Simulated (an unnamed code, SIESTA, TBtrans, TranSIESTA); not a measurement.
# Green-function transport: B chain with two Si atoms in line (relaxed at zero bias, lead layers held), part 4 of 5

Which level of theory is enough for the transmission of B chain with two Si atoms in line (relaxed at zero bias, lead layers held)? The current runs along the third cell vector; the first and last atoms are layers of the leads.

SIESTA 5.4.2, the unnamed code, TranSIESTA 5.4.2 and TBtrans 5.4.2; PBE, numerical atomic orbitals (DZP), PseudoDojo norm-conserving files converted to PSML; other levels are named step by step (the session's first sound run).

So far, transmission at the Fermi level: step 3 (the same cell by plane waves, PBE) 1.98; step 6 (TBtrans, PBE PseudoDojo norm-conserving, case PBE, DZP) 1.98. Also open channels of the lead: step 6 2.00.

### Step 8. Transmission at zero bias, case basis SZ

This step: PBE, numerical atomic orbitals (SZ), PseudoDojo norm-conserving files converted to PSML; open system by non-equilibrium Green functions (TBtrans 5.4.2).

TBT.fdf reads:

```
TS.Voltage 0 eV
%block TBT.k
  1 0 0 0.0
  0 1 0 0.0
  0 0 1 0.0
%endblock TBT.k
%block TBT.Contour.line
  from -2.0125 eV to 2.0125 eV
  delta 0.025 eV
  method mid-rule
%endblock TBT.Contour.line
TBT.T.Bulk true
TBT.DOS.Gf true
TBT.T.Eig 3
TBT.Elecs.Eta 0.0001 eV
TBT.DOS.A true
TBT.Current.Orb true
%include DEV.fdf
```

Command:

```
> OMP_NUM_THREADS=1 mpirun -n 2 tbtrans TBT.fdf > sz.tbt0.out
```

Log:

```text
[set-up: chosen lines alone; mixer, timer, moment and ruler lines and repeats of a warning are left out throughout]
                           *  WELCOME TO TBtrans  *
reinit: Reading from file TBT.fdf
reinit: System Label: DEV
tbt: Number of transport k-points = 1
tbt: Electronic temperature (reference)             =  300.0000 K
tbt: No applied bias
tbt:           >> Electrodes <<
tbt: >> Left
tbt:   Chemical shift                               =    0.000000 eV
tbt:   Electronic temperature                       =  300.000000 K
[...]
tbt:   Electronic temperature                       =  300.000000 K
tbt:   Electrode self-energy imaginary Eta          =  0.1000E-03 eV
ts:              >> TBtrans contour <<
 Left principal cell is perfect!
 Right principal cell is perfect!
Region (6): [A]-device
  [ 6 -- 11 ]
  [ 1 -- 5 ]
  [ 6 -- 9 ]
  [ 12 -- 16 ]
  [ 8 -- 11 ]
Region (3): [TRI] device region
tbt: Estimated file size of DEV.TBT.nc: 395.199 kB
[...]
Currents (ensure entire Fermi function window):
Left -> Right, V [V] / I [A]:  0.00000     V /  0.00000     A
Left -> Right, V [V] / P [W]:  0.00000     V /  0.00000     W
```

Hardware: 2 MPI ranks of Arm Neoverse V1, shared host.

One spin; set to 0 where a lead has no channel. The transmission by energy, zero at the Fermi level:

energy (eV), transmission and a bar:
```
   -2.000       0.00 
   -1.800       0.00 
   -1.600       0.00 
   -1.400       0.00 
   -1.200       0.00 
   -1.000       0.00 
   -0.800       1.54 #######################
   -0.600       1.99 ##############################
   -0.400       2.00 ##############################
   -0.200       1.99 ##############################
    0.000       1.99 ##############################
    0.200       1.99 ##############################
    0.400       2.00 ##############################
    0.600       2.00 ##############################
    0.800       2.00 ##############################
    1.000       2.00 ##############################
    1.200       2.00 ##############################
    1.400       2.00 ##############################
    1.600       2.00 ##############################
    1.800       2.00 ##############################
    2.000       2.00 ##############################
```

The conductance is 1.99 G0, 0.60 % over that of the case PBE, DZP. The largest eigenchannels at the Fermi level pass 0.99 and 0.99.

### Step 9. Self-consistent junction, 0 V, case periodic cell

This step: PBE, numerical atomic orbitals (DZP), PseudoDojo norm-conserving files converted to PSML; periodic run of the junction (SIESTA 5.4.2).

Changed here: periodic cell. A periodic run needs no contour and no self-energies in its cycle; at zero bias it agrees with the open one where the leads screen well.

DEV.fdf reads:

```
SystemLabel DEV
NumberOfAtoms 16
NumberOfSpecies 2
%block ChemicalSpeciesLabel
  1 5 B
  2 14 Si
%endblock ChemicalSpeciesLabel
LatticeConstant 1.0 Ang
%block LatticeVectors
  9.000000 0.000000 0.000000
  0.000000 9.000000 0.000000
  0.000000 0.000000 26.074800
%endblock LatticeVectors
AtomicCoordinatesFormat Ang
%block AtomicCoordinatesAndAtomicSpecies
  4.500000 4.500000 0.775000 1
  4.500000 4.500000 2.325000 1
  4.500000 4.500000 3.875000 1
  4.500000 4.500000 5.425000 1
  4.500000 4.500000 6.975000 1
  4.500000 4.500000 8.559512 1
  4.500000 4.500000 10.129823 1
  4.500000 4.500000 11.974135 2
  4.500000 4.500000 14.100650 2
  4.500000 4.500000 15.944968 1
  4.500000 4.500000 17.515280 1
  4.500000 4.500000 19.099800 1
  4.500000 4.500000 20.649800 1
  4.500000 4.500000 22.199800 1
  4.500000 4.500000 23.749800 1
  4.500000 4.500000 25.299800 1
%endblock AtomicCoordinatesAndAtomicSpecies
XC.Functional GGA
XC.Authors PBE
PAO.BasisSize DZP
PAO.EnergyShift 0.01 Ry
PAO.SplitNorm 0.15
Mesh.Cutoff 250 Ry
ElectronicTemperature 300 K
Spin non-polarized
MaxSCFIterations 200
SCF.MustConverge true
SCF.DM.Tolerance 0.0001
SCF.H.Tolerance 0.001 eV
SCF.Mixer.Method Pulay
SCF.Mixer.Weight 0.1
SCF.Mixer.History 10
WriteMullikenPop 1
%block kgrid.MonkhorstPack
  1 0 0 0.0
  0 1 0 0.0
  0 0 6 0.0
%endblock kgrid.MonkhorstPack
%block TS.Elecs
  Left
  Right
%endblock TS.Elecs
%block TS.Elec.Left
  HS ELEC.TSHS
  DM-init bulk
  chemical-potential Left
  semi-inf-direction -A3
  electrode-position 1
  bulk true
  Eta 0.0001 eV
  Out-of-core true
  tbt.Out-of-core false
%endblock TS.Elec.Left
%block TS.Elec.Right
  HS ELEC.TSHS
  DM-init bulk
  chemical-potential Right
  semi-inf-direction +A3
  electrode-position end -1
  bulk true
  Eta 0.0001 eV
  Out-of-core true
  tbt.Out-of-core false
%endblock TS.Elec.Right
%block TS.ChemPots
  Left
  Right
%endblock TS.ChemPots
%block TS.ChemPot.Left
  mu V/2
  contour.eq
    begin
      C-Left
      T-Left
    end
%endblock TS.ChemPot.Left
%block TS.Contour.C-Left
  part circle
  from -30.0 eV + V/2 to -10 kT + V/2
  points 25
  method g-legendre
%endblock TS.Contour.C-Left
%block TS.Contour.T-Left
  part tail
  from prev to inf
  points 10
  method g-fermi
%endblock TS.Contour.T-Left
%block TS.ChemPot.Right
  mu -V/2
  contour.eq
    begin
      C-Right
      T-Right
    end
%endblock TS.ChemPot.Right
%block TS.Contour.C-Right
  part circle
  from -30.0 eV - V/2 to -10 kT - V/2
  points 25
  method g-legendre
%endblock TS.Contour.C-Right
%block TS.Contour.T-Right
  part tail
  from prev to inf
  points 10
  method g-fermi
%endblock TS.Contour.T-Right
TS.Elecs.Neglect.Principal true
TS.Contours.Eq.Pole 2.5 eV
%block TS.Contours.nEq
  neq
%endblock TS.Contours.nEq
%block TS.Contour.nEq.neq
  part line
  from -|V|/2 - 5 kT to |V|/2 + 5 kT
  delta 0.02 eV
  method mid-rule
%endblock TS.Contour.nEq.neq
SaveElectrostaticPotential true
DM.UseSaveDM true
SolutionMethod diagon
TS.HS.Save true
```

Command:

```
> OMP_NUM_THREADS=1 mpirun -n 2 siesta DEV.fdf > periodic.scf0.out
```

Log:

```text
[...]
initatomlists: Number of atoms, orbitals, and projectors:     16   208   148
siesta: k-grid: Number of k-points = 4
Attempting to read DM from file... Failed...
InitMesh: MESH = 90 x 90 x 250 = 2025000
[...]
iscf     Eharris(eV)        E_KS(eV)     FreeEng(eV)     dDmax    Ef(eV) dHmax(eV)
[...]
scf:   12    -1317.249947    -1317.250317    -1317.263793  0.000679 -5.299361  0.031377
   scf:   13    -1317.250520    -1317.250499    -1317.263968  0.000520 -5.304706  0.003931
   scf:   14    -1317.250502    -1317.250501    -1317.263970  0.000031 -5.305031  0.002766
   scf:   15    -1317.250505    -1317.250503    -1317.263973  0.000091 -5.305612  0.000711
[...]
SCF Convergence by DM+H criterion
max |DM_out - DM_in|         :     0.0000906744
max |H_out - H_in|      (eV) :     0.0007110898
SCF cycle converged after 15 iterations
siesta:         Total =   -1317.250503
siesta:         Fermi =      -5.305612
dhscf: Vacuum level (max, mean) =    0.053354   -0.074868 eV
Job completed
```

Counted from each run's Fermi level, the end layer's on-site energies lie 0.011 eV from those of the bulk electrode, a small step on average.

### Step 10. T(E) at 0 V, case periodic cell

This step: PBE, numerical atomic orbitals (DZP), PseudoDojo norm-conserving files converted to PSML; Hamiltonian of the periodic cell between leads' self-energies (TBtrans 5.4.2).

TBT.fdf, as its differences from that of step 8:

```diff
@@ -1,2 +1,3 @@
 TS.Voltage 0 eV
+TBT.HS DEV.TSHS
 %block TBT.k
```

Command:

```
> OMP_NUM_THREADS=1 mpirun -n 2 tbtrans TBT.fdf > periodic.tbt0.out
```

Log:

```text
[set-up: chosen lines alone; mixer, timer, moment and ruler lines and repeats of a warning are left out throughout]
                           *  WELCOME TO TBtrans  *
reinit: Reading from file TBT.fdf
reinit: System Label: DEV
tbt: Number of transport k-points = 1
tbt: Electronic temperature (reference)             =  300.0000 K
tbt: No applied bias
tbt:           >> Electrodes <<
tbt: >> Left
tbt:   Chemical shift                               =    0.000000 eV
tbt:   Electronic temperature                       =  300.000000 K
[...]
tbt:   Electronic temperature                       =  300.000000 K
tbt:   Electrode self-energy imaginary Eta          =  0.1000E-03 eV
ts:              >> TBtrans contour <<
 Left principal cell is perfect!
 Right principal cell is perfect!
Region (6): [A]-device
  [ 6 -- 11 ]
  [ 1 -- 5 ]
  [ 6 -- 9 ]
  [ 12 -- 16 ]
  [ 8 -- 11 ]
Region (3): [TRI] device region
tbt: Estimated file size of DEV.TBT.nc: 3.415 MB
[...]
Currents (ensure entire Fermi function window):
Left -> Right, V [V] / I [A]:  0.00000     V /  0.00000     A
Left -> Right, V [V] / P [W]:  0.00000     V /  0.00000     W
```

One spin; set to 0 where a lead has no channel. Table of transmission by energy, zero at the Fermi level:

energy (eV), transmission and a bar:
```
   -2.000       0.00 
   -1.900       0.00 
   -1.800       0.00 
   -1.700       0.00 
   -1.600       0.00 
   -1.500       0.00 
   -1.400       0.00 
   -1.300       0.00 
   -1.200       0.00 
   -1.100       0.00 
   -1.000       0.00 
   -0.900       0.74 ###########
   -0.800       1.68 #########################
   -0.700       1.94 #############################
   -0.600       2.00 ##############################
   -0.500       2.00 ##############################
   -0.400       1.99 ##############################
   -0.300       1.98 ##############################
   -0.200       1.97 ##############################
   -0.100       1.97 ##############################
    0.000       1.98 ##############################
    0.100       1.98 ##############################
    0.200       1.99 ##############################
    0.300       1.99 ##############################
    0.400       2.00 ##############################
    0.500       2.00 ##############################
    0.600       2.00 ##############################
    0.700       2.00 ##############################
    0.800       1.99 ##############################
    0.900       1.99 ##############################
    1.000       1.98 ##############################
    1.100       1.98 ##############################
    1.200       1.97 ##############################
    1.300       1.97 ##############################
    1.400       1.96 #############################
    1.500       1.96 #############################
    1.600       1.96 #############################
    1.700       1.95 #############################
    1.800       1.95 #############################
    1.900       1.95 #############################
    2.000       1.96 #############################
```

The conductance is 1.98 G0, within 0.5 % of that of the case PBE, DZP. The largest eigenchannels at the Fermi level pass 0.99 and 0.99.

### Step 11. The junction at zero bias, case energy shift 0.02 Ry

This step: PBE, numerical atomic orbitals (DZP), PseudoDojo norm-conserving files converted to PSML; open system by non-equilibrium Green functions (TranSIESTA 5.4.2).

Changed here: energy shift 0.02 Ry. The energy shift sets how far the orbitals reach: a smaller one gives longer tails, which matter for tunnelling. The electrode was run again at this level first.

DEV.fdf, as its differences from that of step 9:

```diff
@@ -35,3 +35,3 @@
 PAO.BasisSize DZP
-PAO.EnergyShift 0.01 Ry
+PAO.EnergyShift 0.02 Ry
 PAO.SplitNorm 0.15
@@ -42,4 +42,6 @@
 SCF.MustConverge true
-SCF.DM.Tolerance 0.0001
-SCF.H.Tolerance 0.001 eV
+SCF.DM.Tolerance 0.002
+SCF.H.Tolerance 0.03 eV
+TS.SCF.DM.Tolerance 0.0001
+TS.SCF.H.Tolerance 2.205e-04 Ry
 SCF.Mixer.Method Pulay
@@ -136,3 +138,5 @@
 DM.UseSaveDM true
-SolutionMethod diagon
-TS.HS.Save true
+SolutionMethod transiesta
+TS.Voltage 0 eV
+TS.SCF.dQ.Converge false
+TS.Contours.nEq.Eta 0.005 eV
```

Command:

```
> OMP_NUM_THREADS=1 mpirun -n 2 siesta DEV.fdf > short.scf0.out
```

Log:

```text
[...]
initatomlists: Number of atoms, orbitals, and projectors:     16   208   148
siesta: k-grid: Number of k-points = 4
ts: Voltage                                         =    0.0000 Volts
Attempting to read DM, EDM from TSDE file... Failed...
Attempting to read DM from file... Failed...
InitMesh: MESH = 90 x 90 x 250 = 2025000
[...]
iscf     Eharris(eV)        E_KS(eV)     FreeEng(eV)     dDmax    Ef(eV) dHmax(eV)
[...]
ts-scf:    9    -1839.134577    -1839.122373    -1839.122373  0.000328 -5.009002  0.005574
[...]
ts-q:    18.694    13.701     1.285    13.701     1.285 -0.350E-01
ts-scf:   12    -1839.112817    -1839.112986    -1839.112986  0.000008 -5.009002  0.000162
[...]
SCF Convergence by DM+H criterion
max |DM_out - DM_in|         :     0.0000078773
max |H_out - H_in|      (eV) :     0.0001621894
     Q(TS) - Q(dev)          :    -0.0349531729
SCF cycle converged after 12 iterations
Total charge                  [Q]  :     49.96505
Excess charge                [dQ]  : -3.49532E-02
siesta:         Total =   -1314.565579
siesta:         Fermi =      -5.009002
dhscf: Vacuum level (max, mean) =   -0.115167   -0.224540 eV
Job completed
```

The open region is not held to a fixed charge; it ends 0.035 electron under neutrality, which can shift levels.

### Step 12. T(E) at 0 V, case energy shift 0.02 Ry

This step: PBE, numerical atomic orbitals (DZP), PseudoDojo norm-conserving files converted to PSML; open system by non-equilibrium Green functions (TBtrans 5.4.2).

TBT.fdf, as its differences from that of step 10:

```diff
@@ -1,3 +1,2 @@
 TS.Voltage 0 eV
-TBT.HS DEV.TSHS
 %block TBT.k
```

Command:

```
> OMP_NUM_THREADS=1 mpirun -n 2 tbtrans TBT.fdf > short.tbt0.out
```

Log:

```text
[set-up: chosen lines alone; mixer, timer, moment and ruler lines and repeats of a warning are left out throughout]
                           *  WELCOME TO TBtrans  *
reinit: Reading from file TBT.fdf
reinit: System Label: DEV
tbt: Number of transport k-points = 1
tbt: Electronic temperature (reference)             =  300.0000 K
tbt: No applied bias
tbt:           >> Electrodes <<
tbt: >> Left
tbt:   Chemical shift                               =    0.000000 eV
tbt:   Electronic temperature                       =  300.000000 K
[...]
tbt:   Electronic temperature                       =  300.000000 K
tbt:   Electrode self-energy imaginary Eta          =  0.1000E-03 eV
ts:              >> TBtrans contour <<
 Left principal cell is perfect!
 Right principal cell is perfect!
Region (6): [A]-device
  [ 6 -- 11 ]
  [ 1 -- 5 ]
  [ 6 -- 8 ]
  [ 12 -- 16 ]
  [ 9 -- 11 ]
Region (2): [TRI] device region
tbt: Estimated file size of DEV.TBT.nc: 3.336 MB
[...]
Currents (ensure entire Fermi function window):
Left -> Right, V [V] / I [A]:  0.00000     V /  0.00000     A
Left -> Right, V [V] / P [W]:  0.00000     V /  0.00000     W
```

One spin; set to 0 where a lead has no channel. The transmission by energy, zero at the Fermi level:

| energy (eV) | transmission |
| --- | --- |
| -2.000 | 0 |
| -1.800 | 0 |
| -1.600 | 0 |
| -1.400 | 0 |
| -1.200 | 0 |
| -1.000 | 0 |
| -0.800 | 1.65 |
| -0.600 | 1.99 |
| -0.400 | 1.99 |
| -0.200 | 1.98 |
| 0.000 | 1.98 |
| 0.200 | 1.99 |
| 0.400 | 2.00 |
| 0.600 | 2.00 |
| 0.800 | 1.99 |
| 1.000 | 1.99 |
| 1.200 | 1.98 |
| 1.400 | 1.97 |
| 1.600 | 1.96 |
| 1.800 | 1.96 |
| 2.000 | 1.96 |

The conductance is 1.98 G0, within 0.5 % of that of the case PBE, DZP. The largest eigenchannels at the Fermi level pass 0.99 and 0.99.

### Step 13. Self-consistent junction, 0 V, case functional LDA

This step: LDA, numerical atomic orbitals (DZP), PseudoDojo norm-conserving files converted to PSML; open system by non-equilibrium Green functions (TranSIESTA 5.4.2).

Changed here: functional LDA. The functional moves the levels of the channel against the Fermi level. The electrode was run again at this level first.

DEV.fdf, as its differences from that of step 11:

```diff
@@ -32,6 +32,6 @@
 %endblock AtomicCoordinatesAndAtomicSpecies
-XC.Functional GGA
-XC.Authors PBE
+XC.Functional LDA
+XC.Authors PW92
 PAO.BasisSize DZP
-PAO.EnergyShift 0.02 Ry
+PAO.EnergyShift 0.01 Ry
 PAO.SplitNorm 0.15
```

Command:

```
> OMP_NUM_THREADS=1 mpirun -n 2 siesta DEV.fdf > lda.scf0.out
```

Log:

```text
[...]
initatomlists: Number of atoms, orbitals, and projectors:     16   208   148
siesta: k-grid: Number of k-points = 4
ts: Voltage                                         =    0.0000 Volts
Attempting to read DM, EDM from TSDE file... Failed...
Attempting to read DM from file... Failed...
InitMesh: MESH = 90 x 90 x 250 = 2025000
[...]
iscf     Eharris(eV)        E_KS(eV)     FreeEng(eV)     dDmax    Ef(eV) dHmax(eV)
[...]
ts-scf:   10    -1836.144128    -1836.308693    -1836.308693  0.005591 -5.686820  0.049117
[...]
ts-q:    18.508    13.660     1.401    13.660     1.401 -0.300E-01
ts-scf:   13    -1836.414810    -1836.414919    -1836.414919  0.000016 -5.686820  0.000242
[...]
SCF Convergence by DM+H criterion
max |DM_out - DM_in|         :     0.0000163543
max |H_out - H_in|      (eV) :     0.0002423008
     Q(TS) - Q(dev)          :    -0.0300305323
SCF cycle converged after 13 iterations
Total charge                  [Q]  :     49.96997
Excess charge                [dQ]  : -3.00305E-02
siesta:         Total =   -1319.693430
siesta:         Fermi =      -5.686820
dhscf: Vacuum level (max, mean) =   -0.150102   -0.268649 eV
Job completed
```

The open region is not held to a fixed charge; it ends 0.03 electron under neutrality, which can shift levels.

### Step 14. Transmission at zero bias, case functional LDA

This step: LDA, numerical atomic orbitals (DZP), PseudoDojo norm-conserving files converted to PSML; open system by non-equilibrium Green functions (TBtrans 5.4.2).

TBT.fdf is that of step 12.

Command:

```
> OMP_NUM_THREADS=1 mpirun -n 2 tbtrans TBT.fdf > lda.tbt0.out
```

Log:

```text
[set-up: chosen lines alone; mixer, timer, moment and ruler lines and repeats of a warning are left out throughout]
                           *  WELCOME TO TBtrans  *
reinit: Reading from file TBT.fdf
reinit: System Label: DEV
tbt: Number of transport k-points = 1
tbt: Electronic temperature (reference)             =  300.0000 K
tbt: No applied bias
tbt:           >> Electrodes <<
tbt: >> Left
tbt:   Chemical shift                               =    0.000000 eV
tbt:   Electronic temperature                       =  300.000000 K
[...]
tbt:   Electronic temperature                       =  300.000000 K
tbt:   Electrode self-energy imaginary Eta          =  0.1000E-03 eV
ts:              >> TBtrans contour <<
 Left principal cell is perfect!
 Right principal cell is perfect!
Region (6): [A]-device
  [ 6 -- 11 ]
  [ 1 -- 5 ]
  [ 6 -- 9 ]
  [ 12 -- 16 ]
  [ 8 -- 11 ]
Region (3): [TRI] device region
tbt: Estimated file size of DEV.TBT.nc: 3.415 MB
[...]
Currents (ensure entire Fermi function window):
Left -> Right, V [V] / I [A]:  0.00000     V /  0.00000     A
Left -> Right, V [V] / P [W]:  0.00000     V /  0.00000     W
```

One spin; set to 0 where a lead has no channel. Table of transmission by energy, zero at the Fermi level:

| energy (eV) | transmission |
| --- | --- |
| -2.000 | 0 |
| -1.900 | 0 |
| -1.800 | 0 |
| -1.700 | 0 |
| -1.600 | 0 |
| -1.500 | 0 |
| -1.400 | 0 |
| -1.300 | 0 |
| -1.200 | 0 |
| -1.100 | 0 |
| -1.000 | 0 |
| -0.900 | 0.648 |
| -0.800 | 1.62 |
| -0.700 | 1.91 |
| -0.600 | 1.99 |
| -0.500 | 2.00 |
| -0.400 | 1.99 |
| -0.300 | 1.98 |
| -0.200 | 1.97 |
| -0.100 | 1.97 |
| 0.000 | 1.98 |
| 0.100 | 1.98 |
| 0.200 | 1.99 |
| 0.300 | 1.99 |
| 0.400 | 2.00 |
| 0.500 | 2.00 |
| 0.600 | 2.00 |
| 0.700 | 2.00 |
| 0.800 | 2.00 |
| 0.900 | 1.99 |
| 1.000 | 1.98 |
| 1.100 | 1.98 |
| 1.200 | 1.97 |
| 1.300 | 1.97 |
| 1.400 | 1.96 |
| 1.500 | 1.96 |
| 1.600 | 1.96 |
| 1.700 | 1.96 |
| 1.800 | 1.95 |
| 1.900 | 1.96 |
| 2.000 | 1.96 |

The conductance is 1.98 G0, within 0.5 % of that of the case PBE, DZP. The largest eigenchannels at the Fermi level pass 0.99 and 0.99.

(Continued in part 5 of 5.)

[Logs are printed without paths, hosts, clocks, repeated set-up lines and the standing remarks that a program may print on its own settings, such as how far it seeks lower states.]

[Hosts, paths, dates, database ids (printed as entryN), source tags and the programs' standing remarks are cut or masked in the printed files.]

[The hand estimate by Mott's formula is printed only where it lies within 25 % of the full integral.]
